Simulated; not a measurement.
# Rh(111) / 5.0 Å vacuum / Rh(111): how fine must the k-mesh be?

How does the current of Rh(111) / 5.0 Å vacuum / Rh(111) move with the k-mesh?

Calculated with an electronic-structure code; plane-wave DFT, PBE, PAW files; density and current solved under bias between two reservoirs (Landauer), atoms on ideal sites; PAW set soft_1.

Report form: the programs' logs are mostly left out.

## Step 1: The starting structure

The cell holds 24 atoms: 24 Rh. Cell: a = 2.689 Å, b = 2.689 Å, c = 67.306 Å, α = 90.0°, β = 90.0°, γ = 120.0°. It derives from Rh. Regions: left lead, 12 atoms (12 Rh); right lead, 12 atoms (12 Rh). Vacuum lies along c.

## Step 2: Transmission mesh of span 12 Å

This rung takes 5×5 points for the density and 6×6 for the transmission; the ladder names a rung by the width, 12 Å, that the transmission's count times the spacing of lattice rows has to reach. The coarsest rung comes first, to see how wrong a quick look can be.

File input.yaml:

```yaml
crystal:
  lattice:
    - [2.6891977995, 0.0, 0.0]
    - [-1.3445988998, 2.3289136102, 0.0]
    - [0.0, 0.0, 67.3058577926]
  atoms:
    - { symbol: Rh, position: [0.0, 0.0, 0.1040028347] }
    - { symbol: Rh, position: [0.3333333333, 0.6666666667, 0.1366258616] }
    - { symbol: Rh, position: [0.6666666667, 0.3333333333, 0.1692488884] }
    - { symbol: Rh, position: [0.0, 0.0, 0.2018719153] }
    - { symbol: Rh, position: [0.3333333333, 0.6666666667, 0.2344949422] }
    - { symbol: Rh, position: [0.6666666667, 0.3333333333, 0.2671179691] }
    - { symbol: Rh, position: [0.0, 0.0, 0.299740996] }
    - { symbol: Rh, position: [0.3333333333, 0.6666666667, 0.3323640229] }
    - { symbol: Rh, position: [0.6666666667, 0.3333333333, 0.3649870498] }
    - { symbol: Rh, position: [0.0, 0.0, 0.3976100767] }
    - { symbol: Rh, position: [0.3333333333, 0.6666666667, 0.4302331036] }
    - { symbol: Rh, position: [0.6666666667, 0.3333333333, 0.4628561305] }
    - { symbol: Rh, position: [0.3333333333, 0.6666666667, 0.5371438695] }
    - { symbol: Rh, position: [0.6666666667, 0.3333333333, 0.5697668964] }
    - { symbol: Rh, position: [0.0, 0.0, 0.6023899233] }
    - { symbol: Rh, position: [0.3333333333, 0.6666666667, 0.6350129502] }
    - { symbol: Rh, position: [0.6666666667, 0.3333333333, 0.6676359771] }
    - { symbol: Rh, position: [0.0, 0.0, 0.700259004] }
    - { symbol: Rh, position: [0.3333333333, 0.6666666667, 0.7328820309] }
    - { symbol: Rh, position: [0.6666666667, 0.3333333333, 0.7655050578] }
    - { symbol: Rh, position: [0.0, 0.0, 0.7981280847] }
    - { symbol: Rh, position: [0.3333333333, 0.6666666667, 0.8307511116] }
    - { symbol: Rh, position: [0.6666666667, 0.3333333333, 0.8633741384] }
    - { symbol: Rh, position: [0.0, 0.0, 0.8959971653] }
kpoints:
  mp_grid: { grid: [5, 5, 1] }
hamiltonian:
  xc: pbe
  pseudopotentials: { kind: paw, paw: { folder: soft_1 } }
scf:
  occupations: { method: fermi_dirac, width: 0.1 }
  max_iter: 80
output:
  current_voltage:
    leads: [[5, 6], [17, 18]]
    bias: [0.5]
    kmesh: [6, 6]
    de: 0.036
    electrode_ends: [11, 12]
  write_potential: true
  write_density: true
  volumetric_format: npy
```

The run is started by

```
$ dft run input.yaml --threads 4 --pin off --max-ram 15360MiB --backend cpu --events-out ev --progress --plain --runs-dir out
```

Run time: 3.6 min. Hardware: 4 threads of Arm Neoverse V1, shared host; peak memory 4.7 GiB.

The run finished; it serves as a test, and its numbers are not taken as the result.

## Step 3: Transmission mesh of span 25 Å

This rung takes 8×8 points for the density and 12×12 for the transmission; the ladder names a rung by the width, 25 Å, that the transmission's count times the spacing of lattice rows has to reach.

input.yaml, as its differences from that of step 2:

```diff
@@ -31,3 +31,3 @@
 kpoints:
-  mp_grid: { grid: [5, 5, 1] }
+  mp_grid: { grid: [8, 8, 1] }
 hamiltonian:
@@ -42,3 +42,3 @@
     bias: [0.5]
-    kmesh: [6, 6]
+    kmesh: [12, 12]
     de: 0.036
```

The job ended after 4.3 min (4 threads; peak memory 3.3 GiB; 16 min of CPU time).

The run finished; it serves as a test, and its numbers are not taken as the result.

## Step 4: Transmission mesh of span 50 Å

This rung takes 8×8 points for the density and 22×22 for the transmission; the ladder names a rung by the width, 50 Å, that the transmission's count times the spacing of lattice rows has to reach.

input.yaml, as its differences from that of step 3:

```diff
@@ -42,3 +42,3 @@
     bias: [0.5]
-    kmesh: [12, 12]
+    kmesh: [22, 22]
     de: 0.036
```

Wall time 5.6 min (4 threads); peak memory 3.3 GiB; 19 min of CPU time.

Numbers from this step:

```yaml
free_energy: -153667.5460 eV
energy_at_zero_smearing: -153666.9055 eV
fermi_energy: 16.45 eV
conductance_at_0_v: 9.21e13 S/m²
conductance_at_0_v_per_cell: 0.07446 G₀
current_at_0p5_v: 2.73e-6 A
voltage_drop_at_0p5_v: 0.4889 V
cell_area: 6.263 Å²
i_v_at_the_lowest_positive_bias_per_cell: 0.07039 G₀
```

Cell area 6.263 Å². Current through one cell, I against bias:

```tsv
bias (V)	current through one cell, I (μA)
0.000	0
0.500	2.73
```

Curves for up to five of the biases; the window between the two Fermi levels is ±V/2. The transmission per spin, zone mean by energy, zero at the mean Fermi level; read off at these points:

```tsv
energy (eV)	0 V	0.5 V
-0.540	-	0.0897
-0.504	-	0.0811
-0.432	-	0.0677
-0.396	-	0.0749
-0.324	-	0.0876
-0.288	0.0809	0.0856
-0.216	0.0656	0.0747
-0.180	0.0657	0.0728
-0.144	0.0654	0.0738
-0.072	0.0823	0.0720
-0.036	0.0763	0.0664
0.000	0.0735	0.0654
0.036	0.0741	0.0566
0.072	0.0737	0.0604
0.144	0.0755	0.0691
0.180	0.0741	0.0743
0.216	0.0707	0.0724
0.288	0.0663	0.0626
0.324	-	0.0606
0.396	-	0.0596
0.432	-	0.0589
0.504	-	0.0574
0.540	-	0.0570
```

Open channels of the leads at 0 V, zone mean against energy, zero at the Fermi level:

```tsv
energy (eV)	channels left	channels right
-0.288	1.64	1.64
-0.252	1.71	1.71
-0.216	1.71	1.71
-0.180	1.76	1.76
-0.144	1.74	1.74
-0.108	1.74	1.74
-0.072	1.82	1.82
-0.036	1.82	1.82
0.000	1.76	1.76
0.036	1.79	1.79
0.072	1.82	1.82
0.108	1.83	1.83
0.144	1.83	1.83
0.180	1.88	1.88
0.216	1.90	1.90
0.252	1.88	1.88
0.288	1.87	1.87
```

The Hartree potential energy less that at 0 V, planar mean, 0.5 V by z:

```tsv
z (Å)	Hartree potential energy less that at 0 V, planar mean, 0.5 V (eV)
0.0	-0.00291
2.5	0.115
5.0	0.227
7.5	0.250
10.0	0.249
12.5	0.248
15.0	0.247
17.5	0.247
20.0	0.247
22.5	0.248
25.0	0.245
27.5	0.243
30.0	0.243
32.5	0.213
35.0	-0.226
37.5	-0.242
40.0	-0.243
42.5	-0.247
45.0	-0.247
47.5	-0.246
50.0	-0.246
52.5	-0.247
55.0	-0.248
57.5	-0.250
60.0	-0.249
62.5	-0.222
65.0	-0.111
```

The biased cycles converged, and the potential of a lead differs from one period to the next by at most 27 meV, within some hundredths of an eV as wanted.

## Step 5: Transmission mesh of span 90 Å

This rung takes 13×13 points for the density and 40×40 for the transmission; the ladder names a rung by the width, 90 Å, that the transmission's count times the spacing of lattice rows has to reach.

input.yaml, as its differences from that of step 4:

```diff
@@ -31,3 +31,3 @@
 kpoints:
-  mp_grid: { grid: [8, 8, 1] }
+  mp_grid: { grid: [13, 13, 1] }
 hamiltonian:
@@ -42,3 +42,3 @@
     bias: [0.5]
-    kmesh: [22, 22]
+    kmesh: [40, 40]
     de: 0.036
```

Run time: 13 min. Hardware: 4 threads; peak memory 4 GiB.

Numbers from this step:

* free energy: -153667.7832 eV
* energy at zero smearing: -153667.1946 eV
* Fermi energy: 16.42 eV
* conductance at 0 V: 9.39e13 S/m²
* conductance at 0 V per cell: 0.07588 G₀
* current at 0.5 V: 2.75e-6 A
* voltage drop at 0.5 V: 0.4857 V
* I/V at the lowest positive bias, per cell: 0.07102 G₀

Cell area 6.263 Å². The current through one cell, I by bias:

```tsv
bias (V)	current through one cell, I (μA)
0.000	0
0.500	2.75
```

Curves for up to five of the biases; the window between the two Fermi levels is ±V/2. Table of transmission per spin, zone mean by energy, zero at the mean Fermi level; read off at these points:

```tsv
energy (eV)	0 V	0.5 V
-0.540	-	0.0709
-0.504	-	0.0820
-0.468	-	0.0771
-0.432	-	0.0798
-0.396	-	0.0790
-0.360	-	0.0726
-0.324	-	0.0723
-0.288	0.0733	0.0722
-0.252	0.0840	0.0813
-0.216	0.0779	0.0814
-0.180	0.0880	0.0711
-0.144	0.0862	0.0731
-0.108	0.0706	0.0722
-0.072	0.0700	0.0702
-0.036	0.0732	0.0716
0.000	0.0808	0.0719
0.036	0.0761	0.0712
0.072	0.0726	0.0724
0.108	0.0732	0.0707
0.144	0.0735	0.0655
0.180	0.0699	0.0652
0.216	0.0684	0.0666
0.252	0.0688	0.0659
0.288	0.0700	0.0626
0.324	-	0.0616
0.360	-	0.0602
0.396	-	0.0592
0.432	-	0.0588
0.468	-	0.0596
0.504	-	0.0595
0.540	-	0.0597
```

Open channels of the leads at 0 V, zone mean against energy, zero at the Fermi level:

```tsv
energy (eV)	channels left	channels right
-0.288	1.71	1.71
-0.252	1.71	1.71
-0.216	1.73	1.73
-0.180	1.74	1.74
-0.144	1.73	1.73
-0.108	1.70	1.70
-0.072	1.71	1.71
-0.036	1.70	1.70
0.000	1.77	1.77
0.036	1.80	1.80
0.072	1.85	1.85
0.108	1.88	1.88
0.144	1.87	1.87
0.180	1.88	1.88
0.216	1.89	1.89
0.252	1.92	1.92
0.288	1.95	1.95
```

The Hartree potential energy less that at 0 V, planar mean, 0.5 V by z:

```tsv
z (Å)	Hartree potential energy less that at 0 V, planar mean, 0.5 V (eV)
0.0	1.5e-4
2.5	0.117
5.0	0.229
7.5	0.250
10.0	0.250
12.5	0.249
15.0	0.247
17.5	0.246
20.0	0.246
22.5	0.247
25.0	0.243
27.5	0.239
30.0	0.237
32.5	0.199
35.0	-0.224
37.5	-0.241
40.0	-0.241
42.5	-0.245
45.0	-0.246
47.5	-0.244
50.0	-0.244
52.5	-0.246
55.0	-0.247
57.5	-0.249
60.0	-0.249
62.5	-0.221
65.0	-0.108
```

The conductance at 0 V is 9.4e13 S/m², 1.9 % over the 9.2e13 S/m² of the last finished run.

## Step 6: The ladder

This step: plane-wave DFT, PBE, PAW files; density and current solved under bias between two reservoirs (Landauer), atoms on ideal sites; current against the mesh across the current; PAW set soft_1.

The current at 0.5 V by span of the transmission's mesh:

```tsv
span of the transmission's mesh (Å)	current at 0.5 V (μA)
12.0	2.40
25.0	2.81
50.0	2.73
90.0	2.75
```

The conductance at 0 V by span of the transmission's mesh:

```tsv
span of the transmission's mesh (Å)	conductance at 0 V (S/m²)
12.0	8.0e13
25.0	8.4e13
50.0	9.2e13
90.0	9.4e13
```

## Step 7: What came out

```yaml
current_at_0p5_v_least_span_asked_of_the_mesh_across_the_current_50_a: 2.727 µA
current_at_0p5_v_least_span_asked_of_the_mesh_across_the_current_90_a: 2.752 µA
```

In words: Over the ladder the current at 0.5 V spans 17 %. Against the dearest finished run (13 min), the cheapest (3.6 min) is 13 % off in the current and the next-dearest (5.6 min) 0.89 %. The dearest run is a reference, not a converged limit. Both meshes change along the ladder, but the two middle rungs share the density's mesh: between them the current moves by 3.1 %, the effect of the transmission's mesh alone. On every other k-point the current of the dearest run differs by up to 2.8 % (at 0.5 V), a sign, though no proof, that the mesh serves. The drop across the junction at 0.5 V runs from 0.486 to 0.489 V, and the leads' misfit from 21 to 28 meV.

[Logs are printed without paths, hosts, clocks, repeated set-up lines and the standing remarks that a program may print on its own settings, such as how far it seeks lower states.]

[Hosts, paths, dates, database ids (printed as entryN), source tags and the programs' standing remarks are cut or masked in the printed files.]
